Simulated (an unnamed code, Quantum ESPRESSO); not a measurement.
# STM maps of honeycomb InP, 1 layer, part 2 of 3

Aim: filled- and empty-state images of honeycomb InP, 1 layer in the Tersoff-Hamann picture.

Quantum ESPRESSO 7.5; plane-wave DFT, PBE, GBRV ultrasoft pseudopotentials; geometry and cross-check by the unnamed code with PAW datasets.

So far: Set-up; Relaxation with the unnamed code; Ground state.

### 4. Potential by pp.x

The electrostatic potential (plot_num = 11) is written and averaged over planes.

File pot.in:

```
&inputpp
  prefix = 'scf'
  outdir = './out'
  filplot = 'pot.dat'
  plot_num = 11
/
```

Run with:

```
$ OMP_NUM_THREADS=1 mpirun -n 2 pp.x -in pot.in > pot.out
```

What it wrote:

```text
[banner, memory and clock lines left out]
Program POST-PROC v.7.5 starts

          URL

     ./out/scf.save/

     IMPORTANT: XC functional enforced from input :
     Exchange-correlation= PBE
                           (   1   4   3   4   0   0   0)
     Any further DFT definition will be discarded
     Please, verify this is what you really want

     negative rho (up, down):  1.889E-04 0.000E+00

     Calling punch_plot, plot_num =  11
     Writing data to file  pot.dat
     Message from routine chdens:
     namelist plot not found or invalid, exiting
```

Hardware: 2 MPI ranks of Intel Xeon 6975P-C (Granite Rapids), shared host.

Numbers from this step:

```
slope of the potential above                                          : 0.07276 eV/Å
upper vacuum line continued to the top atoms, over the Fermi level    : 4.098 eV
slope of the potential below                                          : 0.07260 eV/Å
lower vacuum line continued to the bottom atoms, over the Fermi level : 5.261 eV
```

Electrostatic potential energy of an electron; zero at the Fermi level, which the smearing puts inside the gap. Table of potential energy, planar mean by z:

z (Å), potential energy, planar mean (eV) and a bar from the least value:
```
      0.0        4.7 #############################
      0.5        4.7 #############################
      1.0        4.8 ##############################
      1.5        4.8 ##############################
      2.0        4.8 ##############################
      2.5        4.9 ##############################
      3.0        4.9 ##############################
      3.5        4.9 ##############################
      4.0        5.0 ##############################
      4.5        5.0 ##############################
      5.0        5.0 ##############################
      5.5        5.0 ##############################
      6.0        5.0 ##############################
      6.5        4.6 #############################
      7.0        2.9 ###########################
      7.5       -3.4 ################
      8.0      -13.6 
      8.5      -12.8 #
      9.0       -5.0 ##############
      9.5        1.6 ########################
     10.0        3.5 ############################
     10.5        4.1 ############################
     11.0        4.2 #############################
     11.5        4.3 #############################
     12.0        4.3 #############################
     12.5        4.4 #############################
     13.0        4.4 #############################
     13.5        4.5 #############################
     14.0        4.5 #############################
     14.5        4.5 #############################
     15.0        4.6 #############################
     15.5        4.6 #############################
     16.0        4.6 #############################
```

The vacuum slopes by 73 meV/Å, alike on both sides: the field of the images of an uncorrected polar slab, so these levels are no clean work functions.

### 5. Denser mesh at fixed density

An energy window needs more k-points and empty bands than the ground state, and tightly converged tails in the vacuum.

File nscf.in:

```
&control
  prefix = 'nscf'
  outdir = './out'
  pseudo_dir = './pseudo'
  calculation = 'nscf'
/
&system
  ibrav = 0
  nat = 2
  ntyp = 2
  ecutwfc = 40
  ecutrho = 200
  occupations = 'smearing'
  smearing = 'gaussian'
  degauss = 0.01
  nbnd = 16
/
&electrons
  conv_thr = 1e-09
  mixing_beta = 0.4
  electron_maxstep = 120
  mixing_mode = 'local-TF'
  diago_full_acc = .true.
/
ATOMIC_SPECIES
  P   30.9738  p_pbe_v1.5.uspp.F.UPF
  In  114.8180  in_pbe_v1.4.uspp.F.UPF
CELL_PARAMETERS angstrom
  4.25000000000932 0.00000000000000 0.00000000000000
  -2.12500000000466 3.68060796609193 0.00000000000000
  0.00000000000000 0.00000000000000 16.50000000000000
ATOMIC_POSITIONS crystal
  P   0.666666666667 0.333333333333 0.485209336853
  In  0.333333333333 0.666666666667 0.514790663147
K_POINTS automatic
  18 18 1 0 0 0
```

Run with:

```
$ cp -r out/scf.save out/nscf.save
$ cp out/scf.xml out/nscf.xml
$ OMP_NUM_THREADS=1 mpirun -n 2 pw.x -nk 1 -in nscf.in > nscf.out
```

What it wrote:

```text
[banner, memory and clock lines left out]
Program PWSCF v.7.5 starts
[citation notice left out]

[...]
Message from routine setup:
[...]
bravais-lattice index     =            0
     lattice parameter (alat)  =       8.0313  a.u.
     unit-cell volume          =    1741.7629 (a.u.)^3
     number of atoms/cell      =            2
     number of atomic types    =            2
     number of electrons       =        18.00
     number of Kohn-Sham states=           16
     kinetic-energy cutoff     =      40.0000  Ry
     charge density cutoff     =     200.0000  Ry
     Exchange-correlation=  SLA  PW   PBX  PBC
                           (   1   4   3   4   0   0   0)

[...]
PseudoPot. # 1 for P  read from file:
     ./pseudo/p_pbe_v1.5.uspp.F.UPF
     Pseudo is Ultrasoft + core correction, Zval =  5.0
     Generated by new atomic code, or converted to UPF format
     Using radial grid of  903 points,  6 beta functions with:
                l(1) =   0
                l(2) =   0
                l(3) =   1
                l(4) =   1
                l(5) =   2
                l(6) =   2
     Q(r) pseudized with  8 coefficients,  rinner =    1.300   1.300   1.300
                                                       1.300   1.300

     PseudoPot. # 2 for In read from file:
     ./pseudo/in_pbe_v1.4.uspp.F.UPF
     Pseudo is Ultrasoft + core correction, Zval = 13.0
     Generated by new atomic code, or converted to UPF format
     Using radial grid of  889 points,  6 beta functions with:
                l(1) =   0
                l(2) =   0
                l(3) =   1
                l(4) =   1
                l(5) =   2
                l(6) =   2
     Q(r) pseudized with  6 coefficients,  rinner =    1.400   1.400   1.400
                                                       1.400   1.400

     atomic species   valence    mass     pseudopotential
     P                 5.00    30.97380     P ( 1.00)
     In               13.00   114.81800     In( 1.00)

      6 Sym. Ops. (no inversion) found

[...]
number of k points=    37  Gaussian smearing, width (Ry)=  0.0100
[...]
Dense  grid:    83097 G-vectors     FFT dimensions: (  40,  40, 144)

     Smooth grid:    59453 G-vectors     FFT dimensions: (  36,  36, 125)

     The potential is recalculated from file :
     ./out/nscf.save/charge-density

     negative rho (up, down):  1.889E-04 0.000E+00
     Starting wfcs are   13 randomized atomic wfcs +    3 random wfcs

     Band Structure Calculation
     Davidson diagonalization with overlap
     c_bands:  1 eigenvalues not converged
     c_bands:  1 eigenvalues not converged

     ethr =  5.56E-12,  avg # of iterations = 78.6

     End of band structure calculation

          k = 0.0000 0.0000 0.0000 (  7365 PWs)   bands (ev):

   -16.9503 -16.8205 -16.8205 -16.7331 -16.7331 -12.8602  -4.7606  -3.0851
    -3.0851  -1.9319   0.7669   2.0451   2.0451   2.1330   2.3278   3.2736

          k = 0.0000 0.0642 0.0000 (  7382 PWs)   bands (ev):

   -16.9491 -16.8215 -16.8191 -16.7337 -16.7326 -12.8347  -4.7685  -3.4164
    -3.1373  -1.6111   0.7959   1.9741   2.1464   2.1685   2.3633   3.2600

[...]
the Fermi energy is    -2.3758 ev
     (compare with:    -2.3801 eV, computed in scf)

[...]
```

This step gave:

```
Fermi energy : -2.376 eV
```

### 6. Image for the window -1 to 0 eV

plot_num = 10 sums |ψ|² between emin and emax. In the Tersoff-Hamann picture the current is taken as proportional to this sum, best at low bias; filled states show at negative sample bias.

File ildos0.in:

```
&inputpp
  prefix = 'nscf'
  outdir = './out'
  filplot = 'ildos0.dat'
  plot_num = 10
  emin = -3.3758
  emax = -2.3758
/
```

Run with:

```
$ OMP_NUM_THREADS=1 mpirun -n 2 pp.x -in ildos0.in > ildos0.out
```

What it wrote:

```text
[banner, memory and clock lines left out]
Program POST-PROC v.7.5 starts

          URL

     ./out/nscf.save/

     IMPORTANT: XC functional enforced from input :
     Exchange-correlation= PBE
                           (   1   4   3   4   0   0   0)
     Any further DFT definition will be discarded
     Please, verify this is what you really want

     negative rho (up, down):  1.889E-04 0.000E+00

     Calling punch_plot, plot_num =  10
     Writing data to file  ildos0.dat
     Message from routine chdens:
     namelist plot not found or invalid, exiting
```

This step gave:

* corrugation, -1 to 0 eV, current set at 3.5 Å: 0.7659 Å
* decay constant κ of the states from -1 to 0 eV (the density falls as exp(−2κz)): 1.299 Å⁻¹

Window -1 to 0 eV. Table of planar mean of the window's density by height over the top atom:

```csv
height over the top atom (Å),planar mean of the window's density (e/Å³)
1.50,0.00540
1.70,0.00353
1.90,0.00225
2.10,0.00141
2.30,8.8e-4
2.50,5.4e-4
2.70,3.3e-4
2.90,2.0e-4
3.10,1.2e-4
3.30,7.0e-5
3.50,4.1e-5
3.70,2.4e-5
3.90,1.4e-5
4.10,8.3e-6
4.30,4.8e-6
4.50,2.8e-6
4.70,1.6e-6
4.90,9.3e-7
```

Density over a1 and a2. Window -1 to 0 eV about the Fermi level; constant height, 2.5 Å over the top atom.

Values in units of 1e-4 e/Å³, 12 rows by 16 columns, each cell a mean:
```
1.2 1.6 2.3 3.2 4.3 5.3 6.1 6.5 6.3 5.8 4.8 3.8 2.7 1.9 1.4 1.1
2.0 2.4 3.1 3.9 4.9 5.6 6.1 6.2 5.8 5.1 4.1 3.3 2.5 2.0 1.8 1.7
3.2 3.6 4.2 4.9 5.6 6.0 6.2 6.0 5.5 4.9 4.1 3.6 3.1 2.9 2.8 2.9
4.7 5.0 5.4 5.8 6.1 6.3 6.2 6.0 5.6 5.2 4.9 4.6 4.5 4.4 4.4 4.5
6.0 6.0 6.1 6.2 6.2 6.2 6.2 6.1 6.1 6.1 6.1 6.2 6.2 6.2 6.2 6.1
6.7 6.3 6.1 5.9 5.9 6.0 6.1 6.4 6.8 7.2 7.6 7.9 8.0 7.9 7.5 7.1
6.4 5.8 5.3 5.1 5.2 5.5 6.1 6.9 7.7 8.5 9.1 9.3 9.2 8.8 8.1 7.3
5.4 4.6 4.2 4.2 4.5 5.2 6.2 7.3 8.5 9.4 9.9 9.9 9.5 8.7 7.5 6.4
3.9 3.3 3.1 3.3 4.0 5.0 6.3 7.6 8.8 9.6 9.9 9.6 8.7 7.5 6.1 4.9
2.5 2.1 2.2 2.8 3.7 4.9 6.4 7.7 8.7 9.2 9.0 8.3 7.0 5.7 4.3 3.3
1.5 1.4 1.8 2.6 3.7 4.9 6.3 7.4 8.1 8.1 7.6 6.6 5.2 4.0 2.8 2.0
1.0 1.2 1.8 2.7 3.9 5.0 6.2 6.9 7.2 6.9 6.0 4.9 3.7 2.6 1.7 1.2
```
Columns: a1 from 0 to 0.975; rows upwards: a2 from 0 to 0.975.

Density over a1 and a2. Window -1 to 0 eV about the Fermi level; constant height, 3.5 Å over the top atom.

Ten even steps from '0' (1.27 × 1e-5 e/Å³) to '9' (7.12 × 1e-5 e/Å³), each cell a mean:
```
000011233445566665544322110000
000112233445555555443321100000
011122334455555554433221110000
112223344555555544333222111111
223333444555555544333322222222
333444445555555444433333333333
444445555555555544444444434444
555555555555555555555555555555
555555555555555555656666666665
665555555555555666667777777666
665555555555556677777888877777
665544444455566777888888888777
655444444445567788899999888776
544433334445667788999999887766
443333333445667889999999887655
332222233445677889999998776554
222112223445677889999887765433
111111223445677888888876554322
100011123345677888887765443211
000001123445667777776654332110
000001123445667777665543221000
000001123445666666654432211000
```
Columns: a1 from 0 to 0.975; rows upwards: a2 from 0 to 0.975.

Tip height over the top atom over a1 and a2. Window -1 to 0 eV about the Fermi level; constant current, set by the mean density at 3.5 Å.

Ten even steps from '0' (2.94 Å) to '9' (3.69 Å), each cell a mean:
```
001234556777888887776654432100
112344566777777777766554322110
233445666777777777666544332222
344556667777777777665554433333
555666677777777777666555544444
666667777777777777666666555556
677777777777777777777666666666
777777777777777777777777777777
877777777777777777888888888888
888777777777777888888888888888
888777777777788888899999999888
887777777777788889999999999988
877777667777888999999999999988
777666666777888999999999999888
766655566777888999999999998887
655555556677889999999999988777
554444556677889999999999887766
433334455677889999999988877655
322233456677889999999888766543
111123455677888999988877655432
000123456677888888888776543221
000123456677888888877665432100
```
Columns: a1 from 0 to 0.975; rows upwards: a2 from 0 to 0.975.

Density of the states in the window in the ca plane at fractional y = 0.333, with atoms of P within 0.2 Å of it.

Ten steps, logarithmic in the rise over the least value, from '0' (0.00 Å⁻³) to '9' (0.22 Å⁻³), each cell a mean:
```
00000000000000012355544554321000000000000000
00000000000000013568856775421000000000000000
00000000000000123689877886431000000000000000
00000000000000124689997986531000000000000000
00000000000000123579866886431000000000000000
00000000000000013467755765421000000000000000
00000000000000012345544554321000000000000000
00000000000000001223322343211000000000000000
00000000000000000111112332210000000000000000
00000000000000000112112333210000000000000000
00000000000000001233323443211000000000000000
```
Columns run along c (16.5 Å), rows up along a (4.3 Å). Atoms in or near the plane, at fractional coordinates: P at (0.49, 0.67).

Shared out to the nearest atoms, the density of the states in the window has 80 % on P; its largest share on one atom is 80 % (P1), so it takes 1 of the 2 atoms to pass 80 %.

### 7. States from 0 to 1 eV

File ildos1.in:

```
&inputpp
  prefix = 'nscf'
  outdir = './out'
  filplot = 'ildos1.dat'
  plot_num = 10
  emin = -2.3758
  emax = -1.3758
/
```

Run with:

```
$ OMP_NUM_THREADS=1 mpirun -n 2 pp.x -in ildos1.in > ildos1.out
```

Read from the output:

```
corrugation, 0 to 1 eV, current set at 3.5 Å                                   : 1.867 Å
decay constant κ of the states from 0 to 1 eV (the density falls as exp(−2κz)) : 0.8733 Å⁻¹
```

Window 0 to 1 eV. Planar mean of the window's density against height over the top atom:

| height over the top atom (Å) | planar mean of the window's density (e/Å³) |
| --- | --- |
| 1.50 | 1.0e-4 |
| 1.70 | 6.8e-5 |
| 1.90 | 4.5e-5 |
| 2.10 | 3.1e-5 |
| 2.30 | 2.1e-5 |
| 2.50 | 1.5e-5 |
| 2.70 | 1.1e-5 |
| 2.90 | 7.5e-6 |
| 3.10 | 5.3e-6 |
| 3.30 | 3.7e-6 |
| 3.50 | 2.6e-6 |
| 3.70 | 1.8e-6 |
| 3.90 | 1.3e-6 |
| 4.10 | 8.9e-7 |
| 4.30 | 6.2e-7 |
| 4.50 | 4.3e-7 |
| 4.70 | 2.9e-7 |
| 4.90 | 2.0e-7 |

Density over a1 and a2. Window 0 to 1 eV about the Fermi level; constant height, 2.5 Å over the top atom.

Ten even steps from '0' (0.04 × 1e-5 e/Å³) to '9' (4.58 × 1e-5 e/Å³), each cell a mean:
```
222222233333333333333332222222
222233334444444444443333222222
222333445556666655544333222222
223344556677777766544333222222
233445667888888766544332222222
233456778999998766543322211122
234556789999988765433221111112
234567899999987654322111111112
234567899999876543221110001112
234567888887665432111000000112
234567788776543221100000000112
234566676655432110000000000112
234555665543321100000000000112
234445544432211000000000000112
233444443322110000000000000112
233333332211100000000000000112
223333222111000000000000001112
222222221111000000000000011122
222222221111000000000001111222
222222221111111100111111112222
222222222211111111111112222222
222222222222222222222222222222
```
Columns: a1 from 0 to 0.975; rows upwards: a2 from 0 to 0.975.

Density over a1 and a2. Window 0 to 1 eV about the Fermi level; constant height, 3.5 Å over the top atom.

Ten even steps from '_' (1.25 × 1e-6 e/Å³) to '@' (4.41 × 1e-6 e/Å³), each cell a mean:
```
--------==========++==++++++++++++++++==============--------
----==========++++++****************++++++==========--------
----====++++++****##################**++++++++======--------
--======++****######%%%%%%%%%%######****++++====------------
======++++**####%%%%@@@@@@@@%%%%######**++======------------
====++++**##%%%%@@@@@@@@@@@@@@%%####**++++====--------------
==++++**####%%@@@@@@@@@@@@@@%%%%####**++==--------::::------
==++****##%%%%@@@@@@@@@@@@%%%%##****++==----::::::::::::----
==++**####%%%%@@@@@@@@@@%%%%##****++==--::::::......::::::--
==++**####%%%%@@@@@@@@%%####**++==--::::::............::::--
==++**####%%%%%%%%%%%%####**++==--::::................::::--
==++****##############****++==--::::......______......::::--
==++******########****++==--::::....______________....::::--
====++**********++++====--::::....________________....::::--
====++++++++++++++====--::::......______________......::----
========++========----::::......________________....::::----
================----::::........____________........::::----
--========----------::::..........______........::::::------
----==------------::::::......................::::::--------
--------------------::::::::::::::::::::::::::::------------
--------------------------::::::::::::::--------------------
--------------====--==------------------==--====------------
```
Columns: a1 from 0 to 0.975; rows upwards: a2 from 0 to 0.975.

Tip height over the top atom over a1 and a2. Window 0 to 1 eV about the Fermi level; constant current, set by the mean density at 3.5 Å.

Ten even steps from '0' (1.90 Å) to '9' (3.74 Å), each cell a mean:
```
888888888888898898888888888888
888888889999999999999888888888
888888999999999999999888888888
888899999999999999999888888888
888999999999999999999888888888
888999999999999999998888888888
889999999999999999988888777888
889999999999999999888877777888
889999999999999998888777777788
899999999999999988877766677788
889999999999999888776222367788
899999999999988877530000046788
889999999999888774000000036788
889999999988887630000000036788
888999998888777400011000167788
888888888888776000000000467788
888888888887765000000015677888
888888888777766210012366777888
888888888777776665566777778888
888888888887777777777777888888
888888888888888888888888888888
888888888888888888888888888888
```
Columns: a1 from 0 to 0.975; rows upwards: a2 from 0 to 0.975.

### 8. Image for the window -0.3 to 0 eV

File ildos2.in:

```
&inputpp
  prefix = 'nscf'
  outdir = './out'
  filplot = 'ildos2.dat'
  plot_num = 10
  emin = -2.6758
  emax = -2.3758
/
```

Run with:

```
$ OMP_NUM_THREADS=1 mpirun -n 2 pp.x -in ildos2.in > ildos2.out
```

Window -0.3 to 0 eV. The planar mean of the window's density stays at 0 e/Å³ for height over the top atom from 1.5 to 4.9 Å.

The density is 0 e/Å³ all over the map of a1 and a2.

### 9. Image for the window 0 to 2.2 eV

File ildos3.in:

```
&inputpp
  prefix = 'nscf'
  outdir = './out'
  filplot = 'ildos3.dat'
  plot_num = 10
  emin = -2.3758
  emax = -0.1758
/
```

Run with:

```
$ OMP_NUM_THREADS=1 mpirun -n 2 pp.x -in ildos3.in > ildos3.out
```

Numbers from this step:

- corrugation, 0 to 2.2 eV, current set at 3.5 Å: 2.210 Å
- decay constant κ of the states from 0 to 2.2 eV (the density falls as exp(−2κz)): 0.9399 Å⁻¹

Window 0 to 2.2 eV. Table of planar mean of the window's density by height over the top atom:

```
height over the top atom (Å)  planar mean of the window's density (e/Å³)
                        1.50                                      0.0209
                        1.70                                      0.0154
                        1.90                                      0.0111
                        2.10                                     0.00787
                        2.30                                     0.00552
                        2.50                                     0.00384
                        2.70                                     0.00266
                        2.90                                     0.00184
                        3.10                                     0.00127
                        3.30                                      8.7e-4
                        3.50                                      6.0e-4
                        3.70                                      4.1e-4
                        3.90                                      2.8e-4
                        4.10                                      1.9e-4
                        4.30                                      1.3e-4
                        4.50                                      8.8e-5
                        4.70                                      6.0e-5
                        4.90                                      4.1e-5
```

Tip height over the top atom over a1 and a2. Window 0 to 2.2 eV about the Fermi level; constant current, set by the mean density at 3.5 Å.

Ten even steps from '0' (1.66 Å) to '9' (3.87 Å), each cell a mean:
```
666777788888888888888887776666
667778888899999999888887776666
677788889999999999988887776666
777888999999999999988887776667
778889999999999999988887776677
788899999999999999988877766777
888999999999999999888777666777
888999999999999999888776666777
889999999999999998887766666778
889999999999999988877666666778
889999999999998888776555567778
889999999999988877665334567778
888999999998888776541003567778
888899998888877665300003567778
888888888887776652000003566778
888888888777766530000025666777
777777777776665542222455666777
777777777666666555555666666777
777777766666666666666666666667
666666667777777777777777766666
666666777777778888777777776666
666667777888888888888777776666
```
Columns: a1 from 0 to 0.975; rows upwards: a2 from 0 to 0.975.

(Part 2 of 3 ends here.)

[Logs are printed without paths, hosts, clocks, repeated set-up lines and the standing remarks that a program may print on its own settings, such as how far it seeks lower states.]

[Hosts, paths, dates, database ids (printed as entryN), source tags and the programs' standing remarks are cut or masked in the printed files.]

[Maps of the electrostatic potential energy from the unnamed code leave out the sawtooth potential of an applied field or a dipole correction, so their vacuum need not be flat; planar profiles and work functions include it.]
